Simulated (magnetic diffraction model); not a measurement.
# Nd₃InO₆ below its ordering temperature

Space group Cmc2_1 (no. 36), a = 9.5360 Å, b = 11.6650 Å, c = 5.8020 Å.

```
site  atom       x       y       z
  4a    Nd     1/2  0.6048  0.0760
  8b    Nd  0.6978  0.1039  0.5360
  4a    In     1/2  0.1870  0.0109
  8b     O  0.8436  0.0151  0.8171
  8b     O  0.6503  0.2615  0.8369
  4a     O     1/2  0.0426  0.8589
  4a     O     1/2  0.7896  0.8201
```

The compound is invented for this exercise: a known structure type with other elements, its cell scaled to their sizes and not relaxed.

Only Nd is taken to order (form factors of Nd3+); orders and moment sizes are assumed, and not adapted to the symmetry. Radiation: neutrons of λ = 1.909 Å, 8° to 45°; isotropic B of 0.56 Å² (Nd), 0.51 Å² (In) and 0.94 Å² (O). Simulated constant-wavelength pattern: nuclear and magnetic terms add, the magnetic one as |2.695 fm × Σ f S⊥ exp(2πi Q·r) exp(−B s²)|², summed over all Q at one angle with the factor 1/(sin²θ cos θ). For collinear order S is the moment m, which repeats by lattice and centring translations R with the sign exp(−2πi k·R). Free-ion form factors, Sears's scattering lengths of 1992, no absorption; a label names one of the reflections at its angle. The strongest nuclear line in the range is 100, and lines under 0.2 are left out.

Above the ordering temperature:

```csv
2θ (°),index,I
18.84,(0 2 0),1.4
23.10,(2 0 0),1.1
24.16,(1 1 1),7.3
26.84,(0 2 1),3.0
29.97,(2 2 0),3.4
30.75,(1 3 0),6.8
35.69,(2 2 1),100.0
36.27,(3 1 0),1.7
36.36,(1 3 1),30.4
38.21,(0 4 0),2.4
38.42,(0 0 2),10.8
41.22,(3 1 1),21.6
41.41,(1 1 2),5.2
42.98,(0 4 1),16.0
43.12,(0 2 2),1.2
```

Below it (cell unchanged):

```tsv
2θ (°)	I
9.44	38.9
17.63	11.0
18.84	1.4
21.11	3.1
23.10	1.1
24.16	7.3
25.00	9.3
26.84	3.0
28.57	5.8
29.97	3.4
30.75	6.8
31.49	7.3
32.23	1.0
32.35	2.4
34.45	5.5
35.69	100.0
36.27	1.7
36.36	30.4
37.05	2.4
37.56	6.3
38.21	2.4
38.42	10.8
39.45	0.2
41.22	21.6
41.41	5.2
41.88	3.0
42.47	0.8
42.98	16.0
43.12	1.2
```

**Question.** Find the propagation vector, then choose among these models:
A. collinear moments along [010], 1.9 μB on Nd; signs + at (1/2, 0.6048, 0.0760), + at (1/2, 0.3952, 0.5760), − at (0.6978, 0.1039, 0.5360), + at (0.3022, 0.8961, 0.0360), − at (0.3022, 0.1039, 0.5360), + at (0.6978, 0.8961, 0.0360)
B. collinear moments along [001], 1.9 μB on Nd; signs + at (1/2, 0.6048, 0.0760), + at (1/2, 0.3952, 0.5760), − at (0.6978, 0.1039, 0.5360), + at (0.3022, 0.8961, 0.0360), − at (0.3022, 0.1039, 0.5360), + at (0.6978, 0.8961, 0.0360)
C. collinear moments along [010], 1.9 μB on Nd; signs + at (1/2, 0.6048, 0.0760), + at (1/2, 0.3952, 0.5760), − at (0.6978, 0.1039, 0.5360), + at (0.3022, 0.8961, 0.0360), − at (0.3022, 0.1039, 0.5360), − at (0.6978, 0.8961, 0.0360)
D. collinear moments along [001], 1.9 μB on Nd; signs + at (1/2, 0.6048, 0.0760), + at (1/2, 0.3952, 0.5760), − at (0.6978, 0.1039, 0.5360), + at (0.3022, 0.8961, 0.0360), − at (0.3022, 0.1039, 0.5360), − at (0.6978, 0.8961, 0.0360)

The new lines index as (0 0 1/2) at 9.44°, (1 1 1/2) at 17.63°, (0 2 1/2) at 21.11° and (2 0 1/2) at 25.00°, that is as H ± k with k = (0 0 3/2). Half indices mean that the moments reverse under translations with k·R a half-integer, and the magnetic cell has twice the primitive volume.

Magnetic intensity, observed (below minus above) and for each model:

| 2θ (°) | index | observed | A | B | C | D |
| --- | --- | --- | --- | --- | --- | --- |
| 9.44 | (0 0 1/2) | 38.9 | 38.9 | <0.2 | 6.6 | <0.2 |
| 17.63 | (1 1 1/2) | 11.0 | 11.0 | 11.0 | 22.7 | 22.6 |
| 21.11 | (0 2 1/2) | 3.1 | 3.1 | 12.1 | 3.0 | 12.1 |
| 28.57 | (0 0 3/2) | 5.8 | 5.8 | <0.2 | 1.7 | <0.2 |
| 31.49 | (2 2 1/2) | 7.3 | 7.3 | 10.4 | 3.4 | 4.9 |
| 32.23 | (1 3 1/2) | 1.0 | 1.0 | 4.0 | 1.6 | 6.7 |
| 32.35 | (1 1 3/2) | 2.4 | 2.4 | 0.6 | 7.4 | 1.7 |
| 39.45 | (0 4 1/2) | 0.2 | 0.2 | 3.8 | <0.2 | 1.5 |

Model A matches.

The structure used: k = (0 0 3/2), collinear moments along [010], 1.9 μB on Nd; signs + at (1/2, 0.6048, 0.0760), + at (1/2, 0.3952, 0.5760), − at (0.6978, 0.1039, 0.5360), + at (0.3022, 0.8961, 0.0360), − at (0.3022, 0.1039, 0.5360), + at (0.6978, 0.8961, 0.0360).

[Logs are printed without paths, hosts, clocks, repeated set-up lines and the standing remarks that a program may print on its own settings, such as how far it seeks lower states.]
